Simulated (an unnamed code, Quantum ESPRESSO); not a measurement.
# 1T-SnS2, 1 layer: the gap on the mesh at a withheld member of a series

How the rows were computed: Quantum ESPRESSO 7.5, PBE, SG15 norm-conserving. Cell and atoms are relaxed under PBE (GBRV files) and held. Screened hybrids with norm-conserving files, screening 0.106 per bohr, fixed occupations, a 9×9×1 mesh with exchange on 3×3×1 q points. Levels count from the potential in the middle of the vacuum. The series steps the share of short-range exact exchange (0.25 is HSE06, 0 is PBE).

```
share of short-range exact exchange  gap on the mesh (eV)
                                  0                 1.618
                                0.1                 1.893
                               0.15                 2.035
                                0.2                 2.179
                               0.25                 2.325
                                0.3                 2.473
```

To predict: What is the gap on the mesh at 0.4?

By hand: The rows at 0.25 and 0.3 give a slope of (2.473 − (2.325))/(0.3 − (0.25)) = 2.96, so a straight line gives 2.769 eV. A parabola through these and the row at 0.2 gives 2.775 eV.

What the calculation gave: 2.776 eV. The line misses by −0.007 and the parabola by −0.001 eV. Both misses are under 5 % of the step from the nearer row.

**Limits.** Gaps are those of the mesh; no spin-orbit coupling; the q mesh was not tested; the geometry stays that of PBE.

Wall times in the study that this comes from, which may hold more runs than are used here (SnS2, 3 atoms), all on 4 MPI ranks of Arm Neoverse V1, shared host:

| program | run | level | k-mesh | cutoff | runs | wall time |
| --- | --- | --- | --- | --- | --- | --- |
| Quantum ESPRESSO's pw.x | SCF | PBE | 9×9×1 | 60 Ry | 1 | 11 s |
| Quantum ESPRESSO's pp.x | post-processing | PBE | – | – | 1 | 0.73 s |
| Quantum ESPRESSO's pw.x | SCF | screened hybrid | 9×9×1 | 60 Ry | 5 | 48 to 91 s each |
| Quantum ESPRESSO's pp.x | post-processing | screened hybrid | – | – | 5 | 0.75 s each |
| Quantum ESPRESSO's pw.x | SCF | HSE06 | 9×9×1 | 60 Ry | 1 | 71 s |
| Quantum ESPRESSO's pp.x | post-processing | HSE06 | – | – | 1 | 0.75 s |

Each time is that of one step. Some steps read the files of earlier runs, which need not all be listed here.

[Logs are printed without paths, hosts, clocks, repeated set-up lines and the standing remarks that a program may print on its own settings, such as how far it seeks lower states.]
